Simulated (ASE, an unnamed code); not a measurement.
# CdSe(11-20)/C(110) interface (60 atoms): cost and accuracy of settings, part 2 of 3

Aim: see how far forces, energy and pressure of CdSe(11-20)/C(110) interface (60 atoms) move when the settings change, and what each change costs. A setting counts as converged where the r.m.s. difference of forces stays under 1 % of the r.m.s. force.

unnamed code; Kohn-Sham DFT, PBE, PAW (set soft_2, large core), plane waves.

The cell: 6 Cd, 6 Se and 48 C. The host structure and its lattice constant were typed by rule, without a check against the phase diagram.

So far. Step 3 (Γ point alone): Forces differ from the reference by 215 meV/Å r.m.s., 14 % of their size, far over a tolerance of 1 %; the energy by +42 meV/atom and the pressure by +0.36 GPa. The setting is coarser than the default on purpose. Step 4 (Cutoff 250 eV): Forces differ from the reference by 209 meV/Å r.m.s., 14 % of their size, far over a tolerance of 1 %; the energy by +508 meV/atom and the pressure by +4.9 GPa. The setting is coarser than the default on purpose.

## (5) Functional RPBE

This functional strengthens the gradient correction of exchange, which tends to weaken binding against PBE.

This step: Kohn-Sham DFT, RPBE, PAW (set soft_2, large core), plane waves (unnamed code).

Input file input.yaml:

```yaml
crystal:
  lattice:
    - [7.01, 0.0, 0.0]
    - [0.0, 7.4478, 0.0]
    - [0.0, 0.0, 12.06332]
  atoms:
    [... the 60 atom lines of step 2 ...]
kpoints:
  mp_grid: { grid: [2, 2, 1] }
hamiltonian:
  xc: rpbe
  pseudopotentials: { kind: paw, core: large }
scf:
  occupations: { method: fermi_dirac, width: 0.05 }
output:
  forces: true
  stress: true
  populations: true
  dos:
    method: { smearing: { sigma: 0.08 } }
    de: 0.1
    projected:
      site_lists:
        C: [12, 13, 14, 15, 16, 17, 18, 19, 20, 21, 22, 23, 24, 25, 26, 27, 28, 29, 30, 31, 32, 33, 34, 35, 36, 37, 38, 39, 40, 41, 42, 43, 44, 45, 46, 47, 48, 49, 50, 51, 52, 53, 54, 55, 56, 57, 58, 59]
        Cd: [Cd]
        Se: [Se]
        CdSe: [0, 1, 2, 3, 4, 5, 6, 7, 8, 9, 10, 11]
  eigenvalues: true
```

Command:

```sh
> dft run input.yaml --threads 4 --pin off --max-ram 8192MiB --backend cpu --events-out ev --progress --plain --runs-dir out
```

Numbers of over 12 decimals in the logs are rounded to 6 here.

What it wrote:

```text
[...]
Crystal: 60 atoms, lattice volume = 629.815 Å³
Basis set: ecut = 420 eV, 12319 PW (Γ), exchange–correlation on 96×100×162 points (8 copies of the dense FFT grid, shifted against one another)
Bands: 234, of which v1, the nominal top of the filled ones, is band 174 counted from 1 (173 counted from 0)
Symmetry: 1 space group operations
[...]
k-points: 4
[...]
SCF iter   1: F=—  HF=-77156.251114 eV  |F-HF|=—  |Δ(HF+E_count)|=         —  Δρ=1.01e-1  dr2=9.02e1  ethr=3.10e-3  ⟨swp⟩=8.2  Hψ=4538  notcnv=0  defer=161
[...]
SCF iter  14: F=—  HF=-77139.553935 eV  |F-HF|=—  |Δ(HF+E_count)|=   2.10e-8  Δρ=4.40e-6  dr2=1.67e-7  ethr=1.58e-10  ⟨swp⟩=2.0  Hψ=1177  notcnv=0  defer=169
SCF iter  15: F=-77139.553935 eV  HF=-77139.553935 eV  |F-HF|=3.25e-8  |Δ(HF+E_count)|=   7.65e-9  Δρ=2.21e-6  dr2=4.29e-8  ethr=2.87e-11  ⟨swp⟩=22.0  Hψ=6767  notcnv=0
SCF 1 converged in 15 iterations: F = -77139.553935 eV  dr2 = 4.29e-8
[...]
SCF converged after 15 iterations
Free energy (F): -77139.553935 eV
[...]
Internal energy: -77139.380186 eV  (E = F + TS)
E sigma→0 (E₀):  -77139.467060 eV
Entropy (-TS):   -0.173749 eV (-2.896 meV/atom)
Fermi energy:    9.761970 eV
[...]
Σ components = -77139.553935   (vs F -77139.553935, Δ=0.00e0)
--- Forces (eV/Å), atoms counted from 1 ---
  atom   1  Cd     0.08951305     1.00511166     0.50084612
  atom   2  Se    -0.14703201    -0.56511388     2.25454804
  atom   3  Cd    -0.23243906    -0.93155464     0.64958699
  atom   4  Se    -0.43188108     0.32723051     2.02518362
[...]
atom  60  C     -2.18880373     0.34851342    -1.74321659
  max |Σ_I F_I| component: 9.67e-5 eV/Å
--- Stress (GPa, compression-positive) ---
       10.165669       0.063590       2.995788
        0.063590      13.042938       0.032880
        2.995788       0.032880       1.753714
  P = ⅓ Tr σ = 8.3208 GPa (83.208 kbar)
--- Band table (eV) ---
[...]
--- Löwdin populations: 60 sites ---
  site symbol       q [e]
     0     Cd     18.6577
     1     Se      6.2551
     2     Cd     18.6702
[...]
59      C      4.0298
  spilling = 0.007213 (of n_electrons = 348.000000)
```

Run time: 26 s. Hardware: 4 threads of Arm Neoverse V2, shared host; peak memory 2.7 GiB; 98 s of CPU time.

Forces differ from the reference by 48 meV/Å r.m.s., 3.2 % of their size; the pressure by +3.7 GPa.

## (6) Spin polarised

Spin is switched on, but no starting moments are typed.

This step: Kohn-Sham DFT, PBE, PAW (set soft_2, large core), plane waves (unnamed code).

Edit input.yaml of step 5 so:

```diff
@@ -10,3 +10,3 @@
 hamiltonian:
-  xc: rpbe
+  xc: pbe
   pseudopotentials: { kind: paw, core: large }
@@ -14,2 +14,3 @@
   occupations: { method: fermi_dirac, width: 0.05 }
+  lower_state_search: "off"
 output:
@@ -28 +29,3 @@
   eigenvalues: true
+magnetization:
+  spin_polarized: true
```

What it wrote:

```text
[...]
Crystal: 60 atoms, lattice volume = 629.815 Å³
Basis set: ecut = 420 eV, 12319 PW (Γ), exchange–correlation on 96×100×162 points (8 copies of the dense FFT grid, shifted against one another)
Bands: 234, of which v1, the nominal top of the filled ones, is band 174 counted from 1 (173 counted from 0)
Symmetry: 1 space group operations
[...]
k-points: 4
[...]
SCF iter   1: F=—  HF=-77011.788134 eV  |F-HF|=—  |Δ(HF+E_count)|=         —  Δρ=5.10e-2 (↑5.10e-2 ↓5.10e-2)  dr2=9.17e1  dr2_m=0.00e0  M=0.000 μB ∫|m|=0.000 μB  β_m=0.30  ethr=3.10e-3  ⟨swp⟩=8.2  Hψ=4549  notcnv=0  defer=158
[...]
spin=Collinear: Kerker preconditioning applied to the charge; magnetization (m = ρ↑ − ρ↓) channel mixes plain (no charge-response kernel on spin).
SCF iter   2: F=—  HF=-77002.216249 eV  |F-HF|=—  |Δ(HF+E_count)|=    9.57e0  Δρ=3.48e-2 (↑3.48e-2 ↓3.48e-2)  dr2=3.63e1  dr2_m=0.00e0  M=0.000 μB ∫|m|=0.000 μB  β_m=0.58  ethr=3.10e-3  ⟨swp⟩=2.0  Hψ=1555  notcnv=0  defer=180
SCF iter   3: F=—  HF=-76994.513302 eV  |F-HF|=—  |Δ(HF+E_count)|=    7.70e0  Δρ=1.23e-2 (↑1.23e-2 ↓1.23e-2)  dr2=5.70e0  dr2_m=0.00e0  M=0.000 μB ∫|m|=0.000 μB  β_m=0.59  ethr=3.10e-3  ⟨swp⟩=3.0  Hψ=1452  notcnv=0  defer=180
[...]
SCF iter  42: F=—  HF=-76993.891258 eV  |F-HF|=—  |Δ(HF+E_count)|=   2.50e-4  Δρ=3.13e-4 (↑3.13e-4 ↓1.84e-4)  dr2=2.70e-3  dr2_m=7.40e-5  M=1.722 μB ∫|m|=3.643 μB  ethr=4.81e-10  ⟨swp⟩=18.1  Hψ=14341  notcnv=0
[...]
iteration 42: the SCF's residuals had fallen too slowly under its mixing. It goes on by minimising its free energy, and can end on another state than longer mixing would; under `scf.algorithm: density_mixing` no SCF does so, but by `scf.convergence.dm_fallback`
SCF iter  43: F=—  HF=-76993.892106 eV  |F-HF|=—  |Δ(HF+E_count)|=   8.48e-4  Δρ=2.15e-4 (↑9.63e-5 ↓2.15e-4)  dr2=1.03e-3  dr2_m=6.88e-5  M=1.678 μB ∫|m|=3.583 μB  ethr=4.81e-10  ⟨swp⟩=11.6  Hψ=15439  notcnv=0
SCF iter  44: F=—  HF=-76993.895301 eV  |F-HF|=—  |Δ(HF+E_count)|=   3.20e-3  Δρ=1.29e-4 (↑1.29e-4 ↓8.82e-5)  dr2=2.46e-4  dr2_m=2.46e-5  M=1.526 μB ∫|m|=3.837 μB  ethr=4.81e-10  ⟨swp⟩=9.1  Hψ=11532  notcnv=0
[...]
SCF iter  48: F=-76993.895358 eV  HF=-76993.895358 eV  |F-HF|=9.24e-9  |Δ(HF+E_count)|=   8.07e-8  Δρ=6.35e-7 (↑5.56e-7 ↓6.35e-7)  dr2=1.14e-8  dr2_m=9.27e-10  M=1.514 μB ∫|m|=3.897 μB  ethr=2.87e-11  ⟨swp⟩=3.0  Hψ=6129  notcnv=0
SCF iter  49: F=-76993.895358 eV  HF=-76993.895358 eV  |F-HF|=9.20e-9  |Δ(HF+E_count)|=    0.00e0  Δρ=6.33e-7 (↑5.54e-7 ↓6.33e-7)  dr2=1.14e-8  dr2_m=9.22e-10  M=1.514 μB ∫|m|=3.897 μB  ethr=3.29e-12  ⟨swp⟩=2.0  Hψ=6947  notcnv=0
SCF 1 converged in 49 iterations: F = -76993.895358 eV  dr2 = 1.14e-8
[...]
SCF converged after 49 iterations
Stability not told: the SCF's own minimisation came to no verdict on its close; the lowest value that the minimisation read is 9.8e-2 (residual 8.4e-2): no lower mode is shown, and none is ruled out
Magnetization: 1.5136 μB (174.7568 up, 173.2432 down)
Absolute magnetization: 3.9069 μB (∫|ρ↑−ρ↓|, with the PAW one-centre terms)
[...]
Per-site moments (μB) at R_I (Å): [(0.00859768, 0.986673), (0.022594, 0.842429), (0.00946257, 0.980991), (0.026660, 0.851211), (0.00339673, 1.078168), [...]
Free energy (F): -76993.895358 eV
[...]
Internal energy: -76993.781769 eV  (E = F + TS)
E sigma→0 (E₀):  -76993.838564 eV
Entropy (-TS):   -0.113589 eV (-1.893 meV/atom)
Fermi energy:    9.655284 eV
[...]
Σ components = -76993.895358   (vs F -76993.895358, Δ=0.00e0)
--- Forces (eV/Å), atoms counted from 1 ---
  atom   1  Cd     0.07476554     1.00527689     0.46894134
  atom   2  Se    -0.19077003    -0.52254122     2.28750197
  atom   3  Cd    -0.23325687    -0.94419431     0.60534215
  atom   4  Se    -0.42959016     0.28265571     1.99619575
[...]
atom  60  C     -2.36193520     0.36604193    -1.71114021
  max |Σ_I F_I| component: 5.20e-5 eV/Å
--- Stress (GPa, compression-positive) ---
        6.679154       0.102639       2.996181
        0.102639       9.145843       0.039293
        2.996182       0.039293      -1.502275
  P = ⅓ Tr σ = 4.7742 GPa (47.742 kbar)
--- Band table (eV; the first three rows and the last of 8) ---
[...]
--- Löwdin populations: 60 sites ---
  site symbol       q [e]    m [muB]
     0     Cd     18.6711    -0.0018
     1     Se      6.2538     0.0643
     2     Cd     18.6833    -0.0022
[...]
59      C      4.0350    -0.1686
  spilling = 0.007268 (of n_electrons = 348.000000)
```

The job ended after 7.4 min (4 threads; peak memory 4.7 GiB).

The program notes that spin was on with no starting moments.

Keys that differ from the reference: magnetization.spin_polarized = true and scf.lower_state_search = "off".

Forces differ from the reference by 57 meV/Å r.m.s., 3.8 % of their size; the energy by -1.4 meV/atom and the pressure by +0.16 GPa. With spin the free energy lies 1.4 meV/atom lower, so the unpolarised reference isn't the lowest state found.

The run gave:

| Property | Result |
| --- | --- |
| free energy | -76993.8954 eV |
| free energy per atom | -1283.2316 eV/atom |
| SCF cycles | 49 |
| pressure | 4.774 GPa |
| r.m.s. force component | 1.487 eV/Å |
| longest force | 4.334 eV/Å |
| Fermi energy | 9.655 eV |
| levels partly filled by over 2 per cent | 25 |
| total moment | 1.514 μB |
| absolute moment | 3.907 μB |
| spilling of the projection | 0.007268 |

Length of the force by element:

```
element  coordination  atoms  mean length of the force (eV/Å)  spread  least  most
      C           all     48                             2.55    1.06  0.582  4.33
     Cd           all      6                             1.53   0.885  0.663  2.97
     Se           all      6                             1.19   0.795  0.294  2.35
```

Löwdin charges by element (they lack the spilled electrons, 0.042 e an atom on average):

```
element  coordination  atoms  mean charge (e)  spread   least    most
      C           all     48          -0.0405   0.101  -0.273  0.0445
     Cd           all      6             1.29  0.0789    1.17    1.36
     Se           all      6           -0.540   0.299  -0.953  -0.250
```

By region:

```
region  atoms  mean length of the force (eV/Å)
  CdSe     12                             1.36
     C     48                             2.55
```

Magnetic moments by element:

```
element  coordination  atoms  mean moment (μB)  spread    least    most
      C           all     48            0.0128  0.0553  -0.0947   0.181
     Cd           all      6            0.0038  0.0039  -8.0e-4  0.0095
     Se           all      6            0.0121  0.0093   0.0012  0.0267
```

States in the cell by windows of 1 eV, zero at the Fermi level; the larger projections on atomic orbitals stand beside the total:

```
from (eV)  to (eV)  total up  total down   C p  CdSe  Cd d  Se p  C s
      -10       -9       7.6         7.5   4.9   8.8   8.1   0.6  1.4
       -9       -8      29.4        29.5  10.3  46.4  44.8   1.1  2.1
       -8       -7       8.9         8.7  12.4   3.3   2.4   0.5  1.8
       -7       -6       8.9         8.8  14.1   2.3   0.8   1.0  1.2
       -6       -5       9.9        10.0  16.0   2.6   0.4   1.6  1.2
       -5       -4      10.9        11.0  14.9   6.0   0.4   4.2  0.9
       -4       -3       8.7         8.8   9.6   7.1   0.4   6.1  0.5
       -3       -2       8.4         8.3   8.0   8.1   0.4   7.4  0.4
       -2       -1       5.5         4.5   6.8   2.5   0.1   2.1  0.5
       -1        0       8.7         8.4  11.4   3.4   0.2   2.6  1.6
        0        1       7.3         8.8  10.4   3.2   0.1   2.2  1.7
        1        2       3.7         3.6   4.2   1.8   0.0   1.4  0.9
        2        3       2.4         2.3   1.4   2.3   0.0   0.7  0.2
        3        4       3.8         3.9   0.8   4.6   0.0   1.7  0.4
        4        5       4.3         4.2   1.0   1.2   0.0   0.5  0.4
```

The curve was stored every 0.10 eV, coarse against its broadening of 0.08 eV, so these counts are rough.

Between -26 and -10 eV lie 87 more states.

The stored curve holds about 300 of the 348 electrons; the rest, give or take the few that broadening carries across the Fermi level, lie in deeper levels below its range.

The levels nearest the highest filled one (over half full), pooled over k-points and spins:

```
level less the highest filled one (eV)  occupation
                               -0.0466       0.869
                               -0.0415       0.856
                               -0.0394       0.851
                               -0.0387       0.849
                               -0.0256       0.813
                                     0       0.722
                                0.0667       0.407
                                 0.127        0.17
                                 0.144       0.127
                                 0.145       0.125
                                 0.153       0.109
                                 0.160       0.097
```

## (7) A run with a doubtful setting

A doubtful change is made on purpose, to see how the program answers.

input.yaml, the sections that differ from step 6:

```yaml
scf:
  occupations: { method: fermi_dirac, width: 0.05 }
  max_iter: 75
output:
  forces: true
total_charge: -4
# crystal, kpoints, hamiltonian: as in step 6
# magnetization: removed
```

What it wrote:

```text
[...]
Crystal: 60 atoms, lattice volume = 629.815 Å³
Basis set: ecut = 420 eV, 12319 PW (Γ), exchange–correlation on 96×100×162 points (8 copies of the dense FFT grid, shifted against one another)
Bands: 236, of which v1, the nominal top of the filled ones, is band 176 counted from 1 (175 counted from 0)
Symmetry: 1 space group operations
[...]
k-points: 4
[...]
SCF iter   1: F=—  HF=-76965.964801 eV  |F-HF|=—  |Δ(HF+E_count)|=         —  Δρ=8.84e-2  dr2=4.82e1  ethr=3.10e-3  ⟨swp⟩=9.2  Hψ=5011  notcnv=0  defer=153
[...]
SCF iter  12: F=-76954.666232 eV  HF=-76954.666232 eV  |F-HF|=8.15e-8  |Δ(HF+E_count)|=   7.38e-8  Δρ=3.44e-6  dr2=1.15e-7  ethr=1.79e-10  ⟨swp⟩=4.0  Hψ=2796  notcnv=0
SCF 1 converged in 12 iterations: F = -76954.666232 eV  dr2 = 1.15e-7
[...]
SCF converged after 12 iterations
Free energy (F): -76954.666232 eV
[...]
Internal energy: -76954.480217 eV  (E = F + TS)
E sigma→0 (E₀):  -76954.573225 eV
Entropy (-TS):   -0.186015 eV (-3.100 meV/atom)
Fermi energy:    9.934558 eV
[...]
--- Forces (eV/Å), atoms counted from 1 ---
  atom   1  Cd     0.21641126     0.85199941     0.24807306
  atom   2  Se    -0.29400024    -0.61452939     2.87142778
  atom   3  Cd    -0.09442673    -0.79138585     0.36464995
  atom   4  Se    -0.55503000     0.38144652     2.62632457
  atom   5  Cd    -0.00887787    -0.34586924     0.01480642
  atom   6  Se    -0.03315140    -0.20309309     0.01725180
  atom   7  Cd     0.07552152     0.44867624     0.12093503
  atom   8  Se     0.13929447     0.13804664    -0.16639223
  atom   9  Cd    -1.67159685     0.95689451    -1.22337099
  atom  10  Se    -0.48901649    -0.80348693    -0.14971199
  atom  11  Cd    -2.20489893    -0.96127965    -1.33747510
  atom  12  Se    -1.00570882     0.79219551    -0.36405101
  atom  13  C      3.31188882     0.27917484     0.97155975
  atom  14  C     -2.51840025     0.72854265     0.53717415
[...]
atom  59  C      3.28775829    -1.81418525    -1.31376041
  atom  60  C     -2.04652328     0.45861919    -1.86086702
  max |Σ_I F_I| component: 2.31e-4 eV/Å
```

It took 14 s on 4 threads; peak memory 2.7 GiB.

The SCF closed, but on a changed input, so its numbers are not taken as the system's.

The change made on purpose: total_charge = -4.

How far it lies from the reference, the plane-wave single point:

| Item | Value |
| --- | --- |
| r.m.s. difference of force components | 188.5 meV/Å |
| longest difference of force vectors | 699.6 meV/Å |
| force difference over r.m.s. force | 12.65 % |

## (8) Changed: basis.ecutwfc = "250 eV"

Changed here: basis.ecutwfc = "250 eV".

input.yaml, the sections that differ from step 7:

```yaml
scf:
  occupations: { method: fermi_dirac, width: 0.05 }
output:
  forces: true
  stress: true
  populations: intrinsic
  dos:
    method: { smearing: { sigma: 0.15 } }
    de: 0.1
    projected:
      site_lists:
        C: [12, 13, 14, 15, 16, 17, 18, 19, 20, 21, 22, 23, 24, 25, 26, 27, 28, 29, 30, 31, 32, 33, 34, 35, 36, 37, 38, 39, 40, 41, 42, 43, 44, 45, 46, 47, 48, 49, 50, 51, 52, 53, 54, 55, 56, 57, 58, 59]
        Cd: [Cd]
        Se: [Se]
        CdSe: [0, 1, 2, 3, 4, 5, 6, 7, 8, 9, 10, 11]
  eigenvalues: true
basis:
  ecutwfc: "250 eV"
# crystal, kpoints, hamiltonian: as in step 7
# total_charge: removed
```

What it wrote:

```text
[...]
Crystal: 60 atoms, lattice volume = 629.815 Å³
Basis set: ecut = 250 eV, 5683 PW (Γ), exchange–correlation on 80×80×128 points (8 copies of the dense FFT grid, shifted against one another)
Bands: 234, of which v1, the nominal top of the filled ones, is band 174 counted from 1 (173 counted from 0)
Symmetry: 1 space group operations
[...]
k-points: 4
[...]
SCF iter   1: F=—  HF=-76977.803906 eV  |F-HF|=—  |Δ(HF+E_count)|=         —  Δρ=9.41e-2  dr2=7.46e1  ethr=3.10e-3  ⟨swp⟩=8.2  Hψ=4519  notcnv=0  defer=157
[...]
SCF iter  14: F=-76963.308488 eV  HF=-76963.308488 eV  |F-HF|=4.92e-8  |Δ(HF+E_count)|=   8.69e-9  Δρ=2.67e-6  dr2=6.54e-8  ethr=2.87e-11  ⟨swp⟩=21.2  Hψ=6345  notcnv=0
SCF 1 converged in 14 iterations: F = -76963.308488 eV  dr2 = 6.54e-8
[...]
SCF converged after 14 iterations
Free energy (F): -76963.308488 eV
[...]
Internal energy: -76963.135438 eV  (E = F + TS)
E sigma→0 (E₀):  -76963.221963 eV
Entropy (-TS):   -0.173051 eV (-2.884 meV/atom)
Fermi energy:    9.685977 eV
[...]
--- Forces (eV/Å), atoms counted from 1 ---
  atom   1  Cd     0.12193971     0.96528636     0.50143133
  atom   2  Se    -0.19721810    -0.53492846     2.23849637
  atom   3  Cd    -0.17303014    -0.90837381     0.64483167
  atom   4  Se    -0.47414696     0.31725784     2.01896274
  atom   5  Cd     0.20289962    -0.63845396     0.02711630
  atom   6  Se    -0.15704589    -0.28268906    -0.02938051
  atom   7  Cd     0.25675072     0.70332817     0.11153907
  atom   8  Se    -0.00931907     0.24253769    -0.19794949
  atom   9  Cd    -1.86451543     0.99335701    -1.45096370
  atom  10  Se    -0.41941587    -0.75826217     0.31509505
  atom  11  Cd    -2.34369707    -1.00285076    -1.55897653
  atom  12  Se    -0.96492989     0.80020064     0.18061605
  atom  13  C      2.97042277     0.47831289     0.45020488
  atom  14  C     -2.26100844     0.84869570     0.36179242
[...]
atom  59  C      3.28947488    -1.91724955    -0.90072032
  atom  60  C     -1.74120706     0.33308967    -1.51078700
  max |Σ_I F_I| component: 7.92e-5 eV/Å
--- Stress (GPa, compression-positive) ---
       10.641327       0.080373       2.970316
        0.080373      16.267237       0.022861
        2.970316       0.022861       1.685853
  P = ⅓ Tr σ = 9.5315 GPa (95.315 kbar)
--- Band table (eV) ---
[...]
--- intrinsic populations: 60 sites ---
  site symbol       q [e]
     0     Cd     18.6882
     1     Se      6.3529
     2     Cd     18.7009
[...]
59      C      4.0730
  spilling = 0.000000 (of n_electrons = 348.000000)
```

Elapsed: 12 s, on 4 threads; peak memory 1.5 GiB; 44 s of CPU time.

Forces differ from the reference by 209 meV/Å r.m.s., 14 % of their size, far over a tolerance of 1 %; the energy by +508 meV/atom and the pressure by +4.9 GPa.

## (9) The ladder side by side

Differences are against the plane-wave reference (Kohn-Sham DFT, PBE, PAW (set soft_2, large core), plane waves), whose r.m.s. force component is 1.49 eV/Å. Energies are set beside the reference only for runs with its functional, potentials and electron count. The program adds a Pulay correction for the finite basis to its stress, so pressure follows the cutoff otherwise than in a code without one. Times are for 4 threads of Arm Neoverse V2, shared host. The reference's time includes grids, which some other runs skip.

```
                     run  Δ force, r.m.s. (meV/Å)  share of r.m.s. force (%)  Δ energy (meV/atom)  Δ pressure (GPa)  cycles     time  host memory (GiB)
               reference                        -                          -                    -                 -      15     27 s                2.7
           Γ point alone                      215                       14.4                 42.1             0.363      16    6.7 s               0.77
           cutoff 250 eV                      209                       14.0                  508              4.92      14     12 s                1.5
         functional RPBE                     47.6                       3.19                    -              3.71      15     26 s                2.7
          spin polarised                     57.3                       3.85                -1.37             0.159      49  7.4 min                4.7
basis.ecutwfc = "250 eV"                      209                       14.0                  508              4.92      14     12 s                1.5
```

(Continued in part 3 of 3.)

[Logs are printed without paths, hosts, clocks, repeated set-up lines and the standing remarks that a program may print on its own settings, such as how far it seeks lower states.]

[Hosts, paths, dates, database ids (printed as entryN), source tags and the programs' standing remarks are cut or masked in the printed files.]
